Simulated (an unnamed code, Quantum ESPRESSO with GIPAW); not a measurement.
# C2H3: relaxing the structure ahead of an NMR calculation

Aim: relax the atoms of C2H3 and see how far that moves its NMR shieldings.

The geometry is computed with Quantum ESPRESSO with GIPAW 8.0dev (patched build); DFT, PBEsol, plane-wave PAW (pslibrary 1.0.0 recipes), relaxation.

## (1) Starting point

The structure is monoclinic, space group C2/m (No. 12). The conventional cell has a = 7.159 Å, b = 6.455 Å, c = 4.078 Å, α = 90.00°, β = 101.05°, γ = 90.00°. Nearest to C lie 3 H at 1.07 to 1.09 Å and 1 C at 1.47 Å. Nearest to C lie 2 C at 1.20 to 1.47 Å. Nearest to H lie 1 C at 1.07 Å. H has 1 C at 1.09 Å nearest. Farther neighbours are not listed.

## (2) Relaxation

The atoms that the input leaves free are moved downhill until their forces fall under the threshold; the cell stays fixed.

relax.in

```
&control
  calculation = 'relax'
  prefix = 'x'
  outdir = './tmp/'
  pseudo_dir = './'
  nstep = 50
  forc_conv_thr = 6.0d-04
  etot_conv_thr = 1.0d-05
/
&system
  ibrav = 0
  nat = 10
  ntyp = 2
  ecutwfc = 50
  ecutrho = 330
  nbnd = 11
/
&electrons
  conv_thr = 1.0d-08
  mixing_beta = 0.7
  electron_maxstep = 100
/
&ions
/
ATOMIC_SPECIES
  C 12.011 C.pbesol-n-kjpaw_psl.1.0.0-gipaw.UPF
  H 1.008 H.pbesol-kjpaw_psl.1.0.0-gipaw.UPF
CELL_PARAMETERS angstrom
  3.57944500 -3.22764500 0.00000000
  3.57944500 3.22764500 0.00000000
  -0.78189113 0.00000000 4.00252400
ATOMIC_POSITIONS crystal
  C 0.72680000 0.72680000 0.71900000
  C 0.27320000 0.27320000 0.28100000
  C 0.92130000 0.92130000 0.91610000
  C 0.07870000 0.07870000 0.08390000
  H 0.48540000 0.21700000 0.22810000
  H 0.78300000 0.51460000 0.77190000
  H 0.51460000 0.78300000 0.77190000
  H 0.21700000 0.48540000 0.22810000
  H 0.73000000 0.73000000 0.45250000
  H 0.27000000 0.27000000 0.54750000
K_POINTS automatic
  3 3 3 0 0 0
```

On the command line:

```
$ mpirun -np 4 pw.x -nk 4 -in relax.in > relax.out
```

The log of the run:

```text
using ibrav=0 with symmetry is DISCOURAGED, use correct ibrav instead

     bravais-lattice index     =            0
     lattice parameter (alat)  =       9.1080  a.u.
     unit-cell volume          =     624.1112 (a.u.)^3
     number of atoms/cell      =           10
     number of atomic types    =            2
     number of electrons       =        22.00
     number of Kohn-Sham states=           11
     kinetic-energy cutoff     =      50.0000  Ry
     charge density cutoff     =     330.0000  Ry
     scf convergence threshold =      1.0E-08
     mixing beta               =       0.7000
     number of iterations used =            8  plain     mixing
     energy convergence thresh.=      1.0E-05
     force convergence thresh. =      6.0E-04
     Exchange-correlation= SLA-PW-PSX-PSC
                           (   1   4  10   8   0   0   0)
     nstep                     =           50

     celldm(1)=   9.108033  celldm(2)=   0.000000  celldm(3)=   0.000000
     celldm(4)=   0.000000  celldm(5)=   0.000000  celldm(6)=   0.000000

     crystal axes: (cart. coord. in units of alat)
               a(1) = (   0.742660  -0.669669   0.000000 )
               a(2) = (   0.742660   0.669669   0.000000 )
               a(3) = (  -0.162226   0.000000   0.830440 )

     reciprocal axes: (cart. coord. in units 2 pi/alat)
               b(1) = (  0.673256 -0.746638  0.131520 )
               b(2) = (  0.673256  0.746638  0.131520 )
               b(3) = ( -0.000000  0.000000  1.204181 )

     PseudoPot. # 1 for C  read from file:
     ./C.pbesol-n-kjpaw_psl.1.0.0-gipaw.UPF

     PseudoPot. # 2 for H  read from file:
     ./H.pbesol-kjpaw_psl.1.0.0-gipaw.UPF

     atomic species   valence    mass     pseudopotential
     C                 4.00    12.01100     C ( 1.00)
     H                 1.00     1.00800     H ( 1.00)

      4 Sym. Ops., with inversion, found

   Cartesian axes

     site n.     atom                  positions (alat units)
         1        C      tau(   1) = (   0.9628899  -0.0000000   0.5970863  )
         2        C      tau(   2) = (   0.3602039  -0.0000000   0.2333536  )
         3        C      tau(   3) = (   1.2198099   0.0000000   0.7607660  )
         4        C      tau(   4) = (   0.1032839   0.0000000   0.0696739  )
         5        H      tau(   5) = (   0.4846406  -0.1797391   0.1894234  )
         6        H      tau(   6) = (   0.8384532  -0.1797391   0.6410166  )
         7        H      tau(   7) = (   0.8384532   0.1797391   0.6410166  )
         8        H      tau(   8) = (   0.4846406   0.1797391   0.1894234  )
         9        H      tau(   9) = (   1.0108762   0.0000000   0.3757741  )
        10        H      tau(  10) = (   0.3122176  -0.0000000   0.4546659  )

     number of k points=    10
                       cart. coord. in units 2pi/alat
        k(    1) = (   0.0000000   0.0000000   0.0000000), wk =   0.0740741
        k(    2) = (   0.0000000   0.0000000   0.4013937), wk =   0.1481481
        k(    3) = (   0.2244186   0.2488793   0.0438401), wk =   0.2962963
        k(    4) = (   0.2244186   0.2488793   0.4452337), wk =   0.2962963
        k(    5) = (   0.2244186   0.2488793  -0.3575536), wk =   0.2962963
        k(    6) = (   0.4488371   0.0000000   0.0876801), wk =   0.1481481
        k(    7) = (   0.4488371   0.0000000   0.4890738), wk =   0.1481481
        k(    8) = (   0.4488371   0.0000000  -0.3137136), wk =   0.1481481
        k(    9) = (  -0.0000000  -0.4977585  -0.0000000), wk =   0.1481481
        k(   10) = (  -0.0000000  -0.4977585   0.4013937), wk =   0.2962963

     Dense  grid:    63179 G-vectors     FFT dimensions: (  54,  54,  45)

     Smooth grid:    29853 G-vectors     FFT dimensions: (  45,  45,  36)

     Check: negative core charge=   -0.000008

     Initial potential from superposition of free atoms

     starting charge      21.9998, renormalised to      22.0000
     Starting wfcs are   22 randomized atomic wfcs

     Self-consistent Calculation

     iteration #  1     ecut=    50.00 Ry     beta= 0.70
     Davidson diagonalization with overlap
     ethr =  1.00E-02,  avg # of iterations =  2.0

     total energy              =     -79.02386181 Ry
     estimated scf accuracy    <       1.18115290 Ry

     iteration #  2     ecut=    50.00 Ry     beta= 0.70
     Davidson diagonalization with overlap
     ethr =  5.37E-03,  avg # of iterations =  2.0

     total energy              =     -79.28267386 Ry
     estimated scf accuracy    <       0.13428790 Ry

     iteration #  3     ecut=    50.00 Ry     beta= 0.70
     Davidson diagonalization with overlap
     ethr =  6.10E-04,  avg # of iterations =  2.0

     total energy              =     -79.29891788 Ry
     estimated scf accuracy    <       0.00560337 Ry

     iteration #  4     ecut=    50.00 Ry     beta= 0.70
     Davidson diagonalization with overlap
     ethr =  2.55E-05,  avg # of iterations =  3.0

     total energy              =     -79.30038359 Ry
     estimated scf accuracy    <       0.00179748 Ry

     iteration #  5     ecut=    50.00 Ry     beta= 0.70
     Davidson diagonalization with overlap
     ethr =  8.17E-06,  avg # of iterations =  2.0

     total energy              =     -79.30059781 Ry
     estimated scf accuracy    <       0.00005770 Ry

[...]
Diagonalizing with lowered threshold

[...]
End of self-consistent calculation
     [one-electron energies left out]

!    total energy              =     -79.30716763 Ry
     total all-electron energy =      -310.423698 Ry
[...]
The total energy is the sum of the following terms:
     one-electron contribution =     -29.53768232 Ry
     hartree contribution      =      21.55663826 Ry
     xc contribution           =     -22.28876578 Ry
     ewald contribution        =     -25.47516070 Ry
     one-center paw contrib.   =     -23.56219708 Ry

     convergence has been achieved in   5 iterations

     Forces acting on atoms (cartesian axes, Ry/au):

[...]
Total force =     0.002663     Total SCF correction =     0.000007
     Energy error            =      1.1E-05 Ry
     Gradient error          =      1.1E-03 Ry/Bohr

     number of scf cycles    =   8
     number of bfgs steps    =   6

     energy             old  =     -79.3071566289 Ry
     energy             new  =     -79.3071676287 Ry

     CASE: energy            _new < energy            _old

     new trust radius        =       0.0023307194 bohr
     new conv_thr            =       0.0000000001 Ry

ATOMIC_POSITIONS (crystal)
[...]
XML data file
     NEW-OLD atomic charge density approx. for the potential

     Check: negative core charge=   -0.000008

     Self-consistent Calculation

[...]
Threshold (ethr) on eigenvalues was too large:
     Diagonalizing with lowered threshold

[...]
total energy              =     -79.30717800 Ry
[...]
End of self-consistent calculation
     [one-electron energies left out]

!    total energy              =     -79.30717800 Ry
     total all-electron energy =      -310.423708 Ry
[...]
The total energy is the sum of the following terms:
     one-electron contribution =     -29.55315029 Ry
     hartree contribution      =      21.56447051 Ry
     xc contribution           =     -22.28948769 Ry
     ewald contribution        =     -25.46676947 Ry
     one-center paw contrib.   =     -23.56224106 Ry

     convergence has been achieved in   5 iterations

     Forces acting on atoms (cartesian axes, Ry/au):

[...]
Total force =     0.002140     Total SCF correction =     0.000005
     Energy error            =      1.0E-05 Ry
     Gradient error          =      9.0E-04 Ry/Bohr

     number of scf cycles    =   9
     number of bfgs steps    =   7

     energy             old  =     -79.3071676287 Ry
     energy             new  =     -79.3071780008 Ry

     CASE: energy            _new < energy            _old

     new trust radius        =       0.0034960791 bohr
     new conv_thr            =       0.0000000001 Ry

ATOMIC_POSITIONS (crystal)
[...]
XML data file
     NEW-OLD atomic charge density approx. for the potential

     Check: negative core charge=   -0.000008

     Self-consistent Calculation

     iteration #  1     ecut=    50.00 Ry     beta= 0.70
[...]
Threshold (ethr) on eigenvalues was too large:
     Diagonalizing with lowered threshold

     Davidson diagonalization with overlap
     ethr =  1.05E-08,  avg # of iterations =  5.0

     total energy              =     -79.30718600 Ry
     estimated scf accuracy    <       0.00000385 Ry

     iteration #  2     ecut=    50.00 Ry     beta= 0.70
     Davidson diagonalization with overlap
     ethr =  1.75E-08,  avg # of iterations =  2.0

     total energy              =     -79.30718677 Ry
     estimated scf accuracy    <       0.00000038 Ry

     iteration #  3     ecut=    50.00 Ry     beta= 0.70
     Davidson diagonalization with overlap
     ethr =  1.74E-09,  avg # of iterations =  2.0

     total energy              =     -79.30718683 Ry
     estimated scf accuracy    <       0.00000002 Ry

     iteration #  4     ecut=    50.00 Ry     beta= 0.70
     Davidson diagonalization with overlap
     ethr =  7.61E-11,  avg # of iterations =  3.0

     total energy              =     -79.30718683 Ry
     estimated scf accuracy    <          2.9E-09 Ry

     iteration #  5     ecut=    50.00 Ry     beta= 0.70
     Davidson diagonalization with overlap
     ethr =  1.34E-11,  avg # of iterations =  2.4

     End of self-consistent calculation
     [one-electron energies left out]

!    total energy              =     -79.30718683 Ry
     total all-electron energy =      -310.423717 Ry
     estimated scf accuracy    <          4.6E-11 Ry

     The total energy is the sum of the following terms:
     one-electron contribution =     -29.58584135 Ry
     hartree contribution      =      21.58082460 Ry
     xc contribution           =     -22.29166072 Ry
     ewald contribution        =     -25.44818569 Ry
     one-center paw contrib.   =     -23.56232367 Ry

     convergence has been achieved in   5 iterations

     Forces acting on atoms (cartesian axes, Ry/au):

[...]
atom    6 type  2   force =     0.00008683    0.00047675    0.00006505
     atom    7 type  2   force =     0.00008683   -0.00047675    0.00006505
     atom    8 type  2   force =    -0.00008683   -0.00047675   -0.00006505
     atom    9 type  2   force =     0.00044264    0.00000000    0.00039118
     atom   10 type  2   force =    -0.00044264   -0.00000000   -0.00039118

     Total force =     0.001529     Total SCF correction =     0.000005
     Energy error            =      8.8E-06 Ry
     Gradient error          =      4.9E-04 Ry/Bohr

     bfgs converged in  10 scf cycles and   8 bfgs steps
     (criteria: energy <  1.0E-05 Ry, force <  6.0E-04 Ry/Bohr)

     End of BFGS Geometry Optimization

     Final energy             =     -79.3071868330 Ry

     File ./tmp/x.bfgs deleted, as requested
Begin final coordinates

ATOMIC_POSITIONS (crystal)
[...]
H                0.7864333193        0.5095882485        0.7731357430
H                0.5095882485        0.7864333193        0.7731357430
H                0.2135666807        0.4904117515        0.2268642570
H                0.7309231395        0.7309231395        0.4504413159
H                0.2690768605        0.2690768605        0.5495586841
End final coordinates

     XML data file, charge density, pseudopotentials, collected wavefunctions

   JOB DONE.
```

It took 66 s on 4 MPI ranks of Arm Neoverse N1, shared host; peak memory 0.34 GiB; 4.4 min of CPU time.

Step by step:

```tsv
step	energy less that of the first step (eV)	largest force (eV/Å)
1	0.0000	2.0544
2	0.1988	7.1316
3	-0.0526	1.1874
4	-0.0707	0.8290
5	-0.0865	0.1558
6	-0.0879	0.0630
7	-0.0885	0.0355
8	-0.0886	0.0315
9	-0.0888	0.0236
10	-0.0889	0.0152
```

The atoms that moved most (Å):

```tsv
atom	dx	dy	dz	length
H7	-0.007	0.027	0.005	0.028
H6	-0.007	-0.027	0.005	0.028
H8	0.007	0.027	-0.005	0.028
H5	0.007	-0.027	-0.005	0.028
H10	-0.008	0.000	0.008	0.012
H9	0.008	0.000	-0.008	0.012
C2	-0.010	0.000	-0.005	0.011
C1	0.010	0.000	0.005	0.011
```

Final coordinates:

```cif
data_structure
_symmetry_space_group_name_H-M 'P 1'
_symmetry_Int_Tables_number 1
_cell_length_a 4.8198
_cell_length_b 4.8198
_cell_length_c 4.0782
_cell_angle_alpha 98.186
_cell_angle_beta 98.186
_cell_angle_gamma 84.083
_cell_volume 92.48
loop_
_atom_site_label
_atom_site_type_symbol
_atom_site_fract_x
_atom_site_fract_y
_atom_site_fract_z
_atom_site_occupancy
C1 C 0.72837 0.72837 0.72022 1
C2 C 0.27163 0.27163 0.27978 1
C3 C 0.91989 0.91989 0.91642 1
C4 C 0.08011 0.08011 0.08358 1
H5 H 0.49041 0.21357 0.22686 1
H6 H 0.78643 0.50959 0.77314 1
H7 H 0.50959 0.78643 0.77314 1
H8 H 0.21357 0.49041 0.22686 1
H9 H 0.73092 0.73092 0.45044 1
H10 H 0.26908 0.26908 0.54956 1
```

The relaxation ends 8.9 meV an atom lower, with a largest force of 0.015 eV/Å.

## (3) Shieldings on the relaxed structure

The current that a uniform magnetic field induces gives the shielding at each nucleus.

pw.x and gipaw.x (a patched development version of Quantum ESPRESSO), PBEsol, 55 Ry, mesh 3×3×4.

nmr.in

```
&inputgipaw
  job = 'nmr'
  prefix = 'x'
  tmp_dir = './tmp/'
  restart_mode = 'from_scratch'
  verbosity = 'low'
  q_gipaw = 0.01
  spline_ps = .true.
  conv_threshold = 1.0d-11
  use_nmr_macroscopic_shape = .false.
  pawproj(1) = .true.
  pawproj(2) = .true.
/
```

On the command line:

```
$ mpirun -np 4 gipaw.x -in nmr.in > nmr.out
```

The log of the run:

```text
[banner, memory and clock lines left out]
[a note of our patched build left out]

     Parallelizing q-star over 1 images

     IMPORTANT: XC functional enforced from input :
     Exchange-correlation= PBESOL
                           (   1   4  10   8   0   0   0)
     Any further DFT definition will be discarded
     Please, verify this is what you really want

     Check: negative core charge=   -0.000008
[...]
projs nearly linearly dependent: l=0  n1,n2= 1, 2  s=  0.99970544
[...]
alpha_pv=     27.8101 eV

     spline_ps is .false., expect some extrapolation errors

     q-space interpolation up to    66.00 Rydberg

     GIPAW job: nmr
     NMR macroscopic correction: no
[...]
Computing the magnetic susceptibility     isolve=0    ethr=  0.1000E-10
     Starting from scratch
     k-point #    1 of    14      pool #  1    cpu time:       0.7
[...]
End of magnetic susceptibility calculation

     f-sum rule (1st term):
           -21.6488          0.0000         -0.0094
[...]
C       1    anisotropy:     20.04    eta:    0.1866
[...]
Atom  2  C   pos: (  0.358065  0.000000  0.232337)  Total sigma:         164.15
[...]
Atom  3  C   pos: (  1.217668 -0.000000  0.761032)  Total sigma:          82.36
[...]
C       3    anisotropy:    242.19    eta:    0.0039
[...]
Atom  4  C   pos: (  0.105426 -0.000000  0.069408)  Total sigma:          82.36
[...]
Atom  5  H   pos: (  0.486013 -0.185394  0.188397)  Total sigma:          21.57
[...]
H       5    anisotropy:     10.04    eta:    0.2851
[...]
Atom  6  H   pos: (  0.837081 -0.185394  0.642043)  Total sigma:          21.57
[...]
Atom  7  H   pos: (  0.837081  0.185394  0.642043)  Total sigma:          21.57
[...]
Atom  8  H   pos: (  0.486013  0.185394  0.188397)  Total sigma:          21.57
[...]
Atom  9  H   pos: (  1.012581  0.000000  0.374064)  Total sigma:          21.90
[...]
H       9    anisotropy:      9.05    eta:    0.2269
[...]
Atom 10  H   pos: (  0.310512 -0.000000  0.456375)  Total sigma:          21.90
[...]
```

Wall time 2 min (4 MPI ranks); peak memory 0.29 GiB.

Before and after:

```tsv
site	atom no.	mean bond before (Å)	after (Å)	σ_iso before (ppm)	after (ppm)
C(1)	1	1.177	1.191	167.9	164.2
C(2)	3	1.335	1.333	84.2	82.4
H(1)	5	1.075	1.106	22.48	21.57
H(2)	9	1.091	1.104	22.39	21.90
```

## (4) Results

```yaml
sigma_iso_of_c_1: 164.2 ppm
sigma_iso_of_c_2: 82.4 ppm
sigma_iso_of_h_1: 21.57 ppm
sigma_iso_of_h_2: 21.90 ppm
```

The largest change of shielding is -3.8 ppm, on C(1). The largest move of an atom is 0.028 Å in the cell's frame. Hydrogen's values are less sure: spans of ¹H carry errors of some ppm on PAW files, the bulk susceptibility matters on its narrow scale, and it is treated as a fixed classical nucleus at 0 K. Groups such as CCH3 often reorient fast at room temperature, which averages anisotropies and couplings that this rigid-lattice calculation keeps whole. This build of gipaw.x prints that it is not audited and that its numbers are no references by themselves. The session's other runs are not shown; 0 of its 14 runs failed.

[Banner, clock, file and message-heading lines were taken out of the pw.x and gipaw.x logs.]

[Logs are printed without paths, hosts, clocks, repeated set-up lines and the standing remarks that a program may print on its own settings, such as how far it seeks lower states.]

[Hosts, paths, dates, database ids (printed as entryN), source tags and the programs' standing remarks are cut or masked in the printed files.]
